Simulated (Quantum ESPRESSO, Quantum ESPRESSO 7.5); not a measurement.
## NiSi2(111), stepped through the number of trilayers

What law, if any, do the results for NiSi2(111) follow against the number of trilayers?

Program: Quantum ESPRESSO 7.5. Level of theory: plane-wave DFT, PBE, GBRV ultrasoft pseudopotentials. Results are calculated unless marked as measured.

### 1. The structure

It takes space group Fm-3m (No. 225, cubic). The conventional cell has a = 5.430 Å, b = 5.430 Å, c = 5.430 Å, α = 90.00°, β = 90.00°, γ = 90.00°. Ni has 8 Si at 2.35 Å nearest. Si has 4 Ni at 2.35 Å nearest. Farther neighbours are not listed.

Coordinates:

```cif
data_structure
_symmetry_space_group_name_H-M 'Fm-3m'
_symmetry_Int_Tables_number 225
_cell_length_a 5.4300
_cell_length_b 5.4300
_cell_length_c 5.4300
_cell_angle_alpha 90.000
_cell_angle_beta 90.000
_cell_angle_gamma 90.000
_cell_volume 160.10
loop_
_atom_site_label
_atom_site_type_symbol
_atom_site_symmetry_multiplicity
_atom_site_Wyckoff_symbol
_atom_site_fract_x
_atom_site_fract_y
_atom_site_fract_z
_atom_site_occupancy
Ni1 Ni 4 a 0.00000 0.00000 0.00000 1
Si1 Si 8 c 0.25000 0.25000 0.25000 1
```

Set-up: Symmetric 1×1 slabs with 16 Å of vacuum in the starting cell; the two outer layers of each face relax in a periodic cell and the inner ones are held; a run under open boundaries (ESM, bc1) then gives the work function. Cold smearing of 0.02 Ry, one mesh for all thicknesses. The slabs take the lattice constants of the bulk relaxed by the same program.

Members 4 and 5 took the same steps and show in the table alone.

This run has no spin polarisation, although Ni can carry a moment. A spin-polarised state was not tried and may lie lower.

### 2. Variable-cell relaxation of the reference

The bulk crystal is relaxed in cell and atoms; the members are built on its lattice constants.

Contents of ref.vc.in:

```
&control
  prefix = 'ref.vc'
  outdir = './out'
  pseudo_dir = './pseudo'
  nstep = 40
  forc_conv_thr = 0.0003
  calculation = 'vc-relax'
/
&system
  ibrav = 0
  nat = 9
  ntyp = 2
  ecutwfc = 50
  ecutrho = 250
  occupations = 'smearing'
  smearing = 'mv'
  degauss = 0.02
/
&electrons
  conv_thr = 1e-09
  mixing_beta = 0.4
  electron_maxstep = 120
/
&ions
/
&cell
  press_conv_thr = 0.3
/
ATOMIC_SPECIES
  Ni  58.6934  ni_pbe_v1.4.uspp.F.UPF
  Si  28.0850  si_pbe_v1.uspp.F.UPF
CELL_PARAMETERS angstrom
  3.83958982184295 0.00000000000000 0.00000000000000
  -1.91979491092148 3.32518232582816 0.00000000000000
  0.00000000000000 0.00000000000000 9.40503588509900
ATOMIC_POSITIONS crystal
  Ni  0.000000000000 0.000000000000 0.000000000000
  Si  0.333333333333 0.666666666667 0.083333333333
  Si  0.666666666667 0.333333333333 0.916666666667
  Ni  0.333333333333 0.666666666667 0.333333333333
  Si  0.666666666667 0.333333333333 0.416666666667
  Si  0.000000000000 0.000000000000 0.250000000000
  Ni  0.666666666667 0.333333333333 0.666666666667
  Si  0.000000000000 0.000000000000 0.750000000000
  Si  0.333333333333 0.666666666667 0.583333333333
K_POINTS automatic
  12 12 5 0 0 0
```

Run with:

```sh
OMP_NUM_THREADS=1 mpirun -n 4 pw.x -nk 4 -in ref.vc.in > ref.vc.out
```

Log:

```text
Program PWSCF v.7.5 starts
[citation notice left out]

     Parallel version (MPI & OpenMP), running on       4 processor cores
     Number of MPI processes:                 4
     Threads/MPI process:                     1

     MPI processes distributed on     1 nodes
[...]
Current dimensions of program PWSCF are:
     Max number of different atomic species (ntypx) = 10
     Max number of k-points (npk) =  40000
     Max angular momentum in pseudopotentials (lmaxx) =  4
     Found identity + (  0.3333 -0.3333  0.3333) symmetry
     This is a supercell, fractional translations are disabled
     Message from routine setup:
     using ibrav=0 with symmetry is DISCOURAGED, use correct ibrav instead

     K-points division:     npool     =       4
     Subspace diagonalization in iterative solution of the eigenvalue problem:
     a serial algorithm will be used

     G-vector sticks info
     --------------------
     sticks:   dense  smooth     PW     G-vecs:    dense   smooth      PW
     Sum         913     733    211                54113    38709    6145

     Using Slab Decomposition

     bravais-lattice index     =            0
     lattice parameter (alat)  =       7.2558  a.u.
     unit-cell volume          =     810.3215 (a.u.)^3
     number of atoms/cell      =            9
     number of atomic types    =            2
     number of electrons       =        78.00
     number of Kohn-Sham states=           47
     kinetic-energy cutoff     =      50.0000  Ry
     charge density cutoff     =     250.0000  Ry
     scf convergence threshold =      1.0E-09
     mixing beta               =       0.4000
     number of iterations used =            8  plain     mixing
     energy convergence thresh.=      1.0E-04
     force convergence thresh. =      3.0E-04
     press convergence thresh. =      3.0E-01
     Exchange-correlation= SLA  PW   PBE  PBE
                           (   1   4   3   4   0   0   0)
     nstep                     =           40

     celldm(1)=   7.255773  celldm(2)=   0.000000  celldm(3)=   0.000000
     celldm(4)=   0.000000  celldm(5)=   0.000000  celldm(6)=   0.000000

     crystal axes: (cart. coord. in units of alat)
               a(1) = (   1.000000   0.000000   0.000000 )
               a(2) = (  -0.500000   0.866025   0.000000 )
               a(3) = (   0.000000   0.000000   2.449490 )

     reciprocal axes: (cart. coord. in units 2 pi/alat)
               b(1) = (  1.000000  0.577350 -0.000000 )
               b(2) = (  0.000000  1.154701  0.000000 )
               b(3) = (  0.000000 -0.000000  0.408248 )

     PseudoPot. # 1 for Ni read from file:
     ./pseudo/ni_pbe_v1.4.uspp.F.UPF
     Pseudo is Ultrasoft + core correction, Zval = 18.0
     Generated by new atomic code, or converted to UPF format
     Using radial grid of  865 points,  6 beta functions with:
                l(1) =   0
                l(2) =   0
                l(3) =   1
                l(4) =   1
                l(5) =   2
                l(6) =   2
     Q(r) pseudized with 10 coefficients,  rinner =    0.980   0.980   0.980
                                                       0.980   0.980

     PseudoPot. # 2 for Si read from file:
     ./pseudo/si_pbe_v1.uspp.F.UPF
     Pseudo is Ultrasoft + core correction, Zval =  4.0
     Generated by new atomic code, or converted to UPF format
     Using radial grid of  899 points,  6 beta functions with:
                l(1) =   0
                l(2) =   0
                l(3) =   1
                l(4) =   1
                l(5) =   2
                l(6) =   2
     Q(r) pseudized with  8 coefficients,  rinner =    0.900   0.900   0.900
                                                       0.900   0.900

     atomic species   valence    mass     pseudopotential
     Ni               18.00    58.69340     Ni( 1.00)
     Si                4.00    28.08500     Si( 1.00)

     12 Sym. Ops., with inversion, found

   Cartesian axes

     site n.     atom                  positions (alat units)
         1        Ni     tau(   1) = (   0.0000000   0.0000000   0.0000000  )
         2        Si     tau(   2) = (  -0.0000000   0.5773503   0.2041241  )
         3        Si     tau(   3) = (   0.5000000   0.2886751   2.2453656  )
         4        Ni     tau(   4) = (  -0.0000000   0.5773503   0.8164966  )
         5        Si     tau(   5) = (   0.5000000   0.2886751   1.0206207  )
         6        Si     tau(   6) = (   0.0000000   0.0000000   0.6123724  )
         7        Ni     tau(   7) = (   0.5000000   0.2886751   1.6329932  )
         8        Si     tau(   8) = (   0.0000000   0.0000000   1.8371173  )
         9        Si     tau(   9) = (  -0.0000000   0.5773503   1.4288690  )

     number of k points=    81  Marzari-Vanderbilt smearing, width (Ry)=  0.0200
                       cart. coord. in units 2pi/alat
        k(    1) = (   0.0000000   0.0000000   0.0000000), wk =   0.0027778
        k(    2) = (   0.0000000   0.0000000   0.0816497), wk =   0.0055556
        k(    3) = (   0.0000000   0.0000000   0.1632993), wk =   0.0055556
        k(    4) = (   0.0000000   0.0962250   0.0000000), wk =   0.0166667
        k(    5) = (   0.0000000   0.0962250   0.0816497), wk =   0.0166667
        k(    6) = (   0.0000000   0.0962250   0.1632993), wk =   0.0166667
        k(    7) = (   0.0000000   0.1924501   0.0000000), wk =   0.0166667
        k(    8) = (   0.0000000   0.1924501   0.0816497), wk =   0.0166667
        k(    9) = (   0.0000000   0.1924501   0.1632993), wk =   0.0166667
        k(   10) = (   0.0000000   0.2886751   0.0000000), wk =   0.0166667
[...]
k(   81) = (  -0.2500000   0.5292377  -0.1632993), wk =   0.0333333

     Dense  grid:    54113 G-vectors     FFT dimensions: (  40,  40,  90)

     Smooth grid:    38709 G-vectors     FFT dimensions: (  36,  36,  81)

     Estimated max dynamical RAM per process >     169.43 MB

     Estimated total dynamical RAM >     638.07 MB

     Check: negative core charge=   -0.000003

     Initial potential from superposition of free atoms

     starting charge      71.9960, renormalised to      78.0000
     Starting wfcs are   63 randomized atomic wfcs

     total cpu time spent up to now is        5.3 secs

     per-process dynamical memory:   127.1 Mb

     Self-consistent Calculation

     iteration #  1     ecut=    50.00 Ry     beta= 0.40
     Davidson diagonalization with overlap
     ethr =  1.00E-02,  avg # of iterations =  7.0

     total cpu time spent up to now is       21.8 secs

     total energy              =   -1016.99417242 Ry
[...]
k = 0.0000 0.0962 0.0816 (  4828 PWs)   bands (ev):

   -91.6703 -91.6703 -91.6703 -52.0730 -52.0727 -52.0722 -52.0694 -52.0694
   -52.0693 -52.0693 -52.0693 -52.0692  -0.6572   0.3072   1.5372   4.1433
     5.9066   7.5021   7.8332   7.8797   8.0119   8.0174   8.0960   8.3121
     9.2087   9.3685   9.4157   9.4491   9.4988   9.5673   9.6833  10.3166
    11.1327  11.8909  12.0123  12.3371  12.5398  13.3136  13.8331  13.8900
    14.2699  14.4533  14.8939  15.3022  15.3313  15.3938  16.0837

          k = 0.0000 0.0962 0.1633 (  4812 PWs)   bands (ev):

   -91.6703 -91.6703 -91.6703 -52.0731 -52.0725 -52.0723 -52.0694 -52.0694
   -52.0693 -52.0693 -52.0693 -52.0692  -0.4621  -0.1392   2.2596   3.2917
     6.6472   7.1700   7.8215   7.9320   7.9669   7.9987   8.0757   8.2903
     9.1804   9.2494   9.3753   9.5088   9.5450   9.5771   9.6952  11.0573
    11.0962  11.4915  11.9832  12.3913  12.4268  12.9316  13.9029  13.9447
    14.0964  14.5516  14.8764  14.9565  15.3248  15.5736  16.1563

[...]
the Fermi energy is    12.9456 ev

!    total energy              =   -1087.64379095 Ry
     estimated scf accuracy    <          1.5E-10 Ry
     smearing contrib. (-TS)   =      -0.00150044 Ry
     internal energy E=F+TS    =   -1087.64229051 Ry

     The total energy is F=E-TS. E is the sum of the following terms:
     one-electron contribution =    -876.20287421 Ry
     hartree contribution      =     476.58883659 Ry
     xc contribution           =    -133.11142096 Ry
     ewald contribution        =    -554.91683194 Ry

     convergence has been achieved in  29 iterations

     Forces acting on atoms (cartesian axes, Ry/au):

     atom    1 type  1   force =     0.00000000   -0.00000000    0.00000000
     atom    2 type  2   force =    -0.00000000   -0.00000000   -0.00075922
     atom    3 type  2   force =     0.00000000    0.00000000    0.00075922
     atom    4 type  1   force =    -0.00000000   -0.00000000    0.00001040
     atom    5 type  2   force =     0.00000000   -0.00000000   -0.00075933
     atom    6 type  2   force =     0.00000000    0.00000000    0.00075918
     atom    7 type  1   force =    -0.00000000   -0.00000000   -0.00001040
     atom    8 type  2   force =     0.00000000    0.00000000   -0.00075918
     atom    9 type  2   force =    -0.00000000   -0.00000000    0.00075933

     Total force =     0.001860     Total SCF correction =     0.000036

     Computing stress (Cartesian axis) and pressure

          total   stress  (Ry/bohr**3)                   (kbar)     P=       14.17
   0.00010595   0.00000000  -0.00000000           15.59        0.00       -0.00
   0.00000000   0.00010595  -0.00000000            0.00       15.59       -0.00
   0.00000000   0.00000000   0.00007707            0.00        0.00       11.34

     BFGS Geometry Optimization
     Energy error            =      5.7E-04 Ry
     Gradient error          =      7.6E-04 Ry/Bohr
     Cell gradient error     =      1.6E+01 kbar

     number of scf cycles    =   1
     number of bfgs steps    =   0

     enthalpy           new  =   -1087.6437909532 Ry

     new trust radius        =       0.0150801904 bohr
     new conv_thr            =       0.0000000010 Ry

     new unit-cell volume =    816.18954 a.u.^3 (   120.94681 Ang^3 )
     density =      4.73105 g/cm^3

CELL_PARAMETERS (angstrom)
   3.849760104   0.000000000   0.000000000
  -1.924880052   3.333990048   0.000000000
  -0.000000000  -0.000000000   9.423157604

ATOMIC_POSITIONS (crystal)
Ni               0.0000000000       -0.0000000000        0.0000000000
Si               0.3333333333        0.6666666667        0.0832906158
Si               0.6666666667        0.3333333333        0.9167093842
Ni               0.3333333333        0.6666666667        0.3333339185
Si               0.6666666667        0.3333333333        0.4166239428
Si               0.0000000000       -0.0000000000        0.2500427155
Ni               0.6666666667        0.3333333333        0.6666660815
Si              -0.0000000000        0.0000000000        0.7499572845
Si               0.3333333333        0.6666666667        0.5833760572

[...]
NEW-OLD atomic charge density approx. for the potential
     New effective cutoffs (rho, wfc):  248.23   49.81

     Check: negative core charge=   -0.000003

     total cpu time spent up to now is      308.1 secs

     per-process dynamical memory:   150.7 Mb

     Self-consistent Calculation

     iteration #  1     ecut=    50.00 Ry     beta= 0.40
     Davidson diagonalization with overlap
     ethr =  1.00E-06,  avg # of iterations =  3.0

     total cpu time spent up to now is      322.6 secs

     total energy              =   -1087.64362382 Ry
     estimated scf accuracy    <       0.00110323 Ry

[...]
iteration # 12     ecut=    50.00 Ry     beta= 0.40
[...]
End of self-consistent calculation

          k = 0.0000 0.0000 0.0000 (  4871 PWs)   bands (ev):

   -91.7626 -91.7626 -91.7626 -52.1647 -52.1647 -52.1640 -52.1613 -52.1613
   -52.1613 -52.1613 -52.1612 -52.1612  -0.8691   0.7199   0.7199   4.9245
     4.9245   7.7363   7.7363   7.7375   8.0841   8.0841   8.0841   8.0841
     9.3933   9.3933   9.3933   9.3933   9.4187   9.4187   9.7222   9.7223
    12.0949  12.0949  12.0949  12.0949  12.3400  14.1766  14.1766  14.5024
    14.5024  14.5087  14.8925  14.8925  14.8925  14.8925  15.1095

          k = 0.0000 0.0000 0.0815 (  4870 PWs)   bands (ev):

   -91.7626 -91.7626 -91.7626 -52.1648 -52.1645 -52.1640 -52.1614 -52.1614
   -52.1613 -52.1613 -52.1612 -52.1612  -0.8040   0.1580   1.3854   4.0084
     5.8060   7.5962   7.7574   7.7574   8.0019   8.0019   8.1359   8.1359
     9.3423   9.3423   9.3804   9.4060   9.4060   9.4936   9.4936  10.2618
    11.6858  11.6858  12.3092  12.5824  12.5824  13.7101  13.8718  14.1465
    14.1465  14.4048  14.7145  14.7145  15.1727  15.1727  15.4694

          k = 0.0000 0.0000 0.1630 (  4804 PWs)   bands (ev):

   -91.7626 -91.7626 -91.7626 -52.1649 -52.1643 -52.1641 -52.1614 -52.1614
   -52.1613 -52.1613 -52.1612 -52.1612  -0.6093  -0.2874   2.1042   3.1528
     6.5828   7.1957   7.8172   7.8172   7.9050   7.9050   8.1582   8.1582
     9.2160   9.3443   9.3443   9.3748   9.3748   9.5858   9.5858  11.0018
    11.4362  11.4362  11.8413  13.0996  13.0996  13.3224  13.5384  13.6245
    13.6245  14.5323  14.6295  14.6295  15.3123  15.5351  15.5351

          k =-0.0000 0.0960 0.0000 (  4846 PWs)   bands (ev):

   -91.7626 -91.7626 -91.7626 -52.1647 -52.1647 -52.1640 -52.1614 -52.1614
   -52.1614 -52.1613 -52.1613 -52.1612  -0.7788   0.8066   0.8067   4.9626
     4.9689   7.5520   7.7544   7.7675   7.8712   8.0250   8.0783   8.2072
     9.1498   9.2104   9.3833   9.4190   9.5203   9.5338   9.6459   9.6704
    11.2649  11.5406  11.9224  12.2903  12.3245  13.5657  13.7649  13.7917
    14.3290  14.4035  14.7638  14.9707  15.1731  15.3950  15.5173

          k =-0.0000 0.0960 0.0815 (  4828 PWs)   bands (ev):

   -91.7626 -91.7626 -91.7626 -52.1648 -52.1645 -52.1640 -52.1614 -52.1614
   -52.1613 -52.1613 -52.1613 -52.1612  -0.7139   0.2461   1.4705   4.0660
     5.8240   7.4216   7.7567   7.8016   7.9331   7.9380   8.0173   8.2332
     9.1254   9.2774   9.3303   9.3650   9.4143   9.4815   9.5963  10.2215
    11.0252  11.7801  11.9014  12.1847  12.4177  13.1967  13.6997  13.7466
    14.1348  14.3238  14.7609  15.1719  15.1751  15.2424  15.9473

          k =-0.0000 0.0960 0.1630 (  4812 PWs)   bands (ev):

   -91.7626 -91.7626 -91.7626 -52.1649 -52.1643 -52.1641 -52.1614 -52.1614
   -52.1613 -52.1613 -52.1613 -52.1612  -0.5196  -0.1982   2.1892   3.2184
     6.5643   7.0881   7.7438   7.8529   7.8884   7.9202   7.9973   8.2115
     9.0896   9.1665   9.2918   9.4241   9.4596   9.4907   9.6081  10.9499
    10.9946  11.3828  11.8593  12.2780  12.3135  12.7951  13.7493  13.8061
    13.9624  14.4254  14.7430  14.8238  15.1766  15.4165  16.0121

[...]
3.8667   3.8667   5.9028   5.9028
[key lines of the parts left out:]
total energy              =   -1087.64415731 Ry
```

It took 23 min on 4 MPI ranks of Arm Neoverse V1, shared host; peak memory 0.9 GiB; 1.6 h of CPU time.

Relaxation path:

```tsv
step	energy less that of the first step (eV)	largest force (eV/Å)	volume (Å³)
1	0.0000	0.0195	120.08
2	-0.0050	0.0205	120.95
3	-0.0055	0.0196	121.24
4	-0.0056	0.0175	121.30
5	-0.0057	0.0123	121.32
6	-0.0058	0.0040	121.29
7	-0.0058	0.0013	121.25
8	-0.0061	0.0013	121.25
```

```tsv
cell as run	before	after	change
a (Å)	3.840	3.857	+0.5 %
b (Å)	3.840	3.857	+0.5 %
c (Å)	9.405	9.412	+0.1 %
volume (Å³/atom)	13.34	13.47	+1.0 %
```

 The last row is no step: it is a fresh SCF in the final cell with a new plane-wave basis, -0 meV from the row before.

This step gave:

* free energy: -14798.1538 eV
* Fermi energy: 12.77 eV

(Continued in part 2 of 7.)

[Logs are printed without paths, hosts, clocks, repeated set-up lines and the standing remarks that a program may print on its own settings, such as how far it seeks lower states.]

[Hosts, paths, dates, database ids (printed as entryN), source tags and the programs' standing remarks are cut or masked in the printed files.]

[Maps of the electrostatic potential energy from the unnamed code leave out the sawtooth potential of an applied field or a dipole correction, so their vacuum need not be flat; planar profiles and work functions include it.]
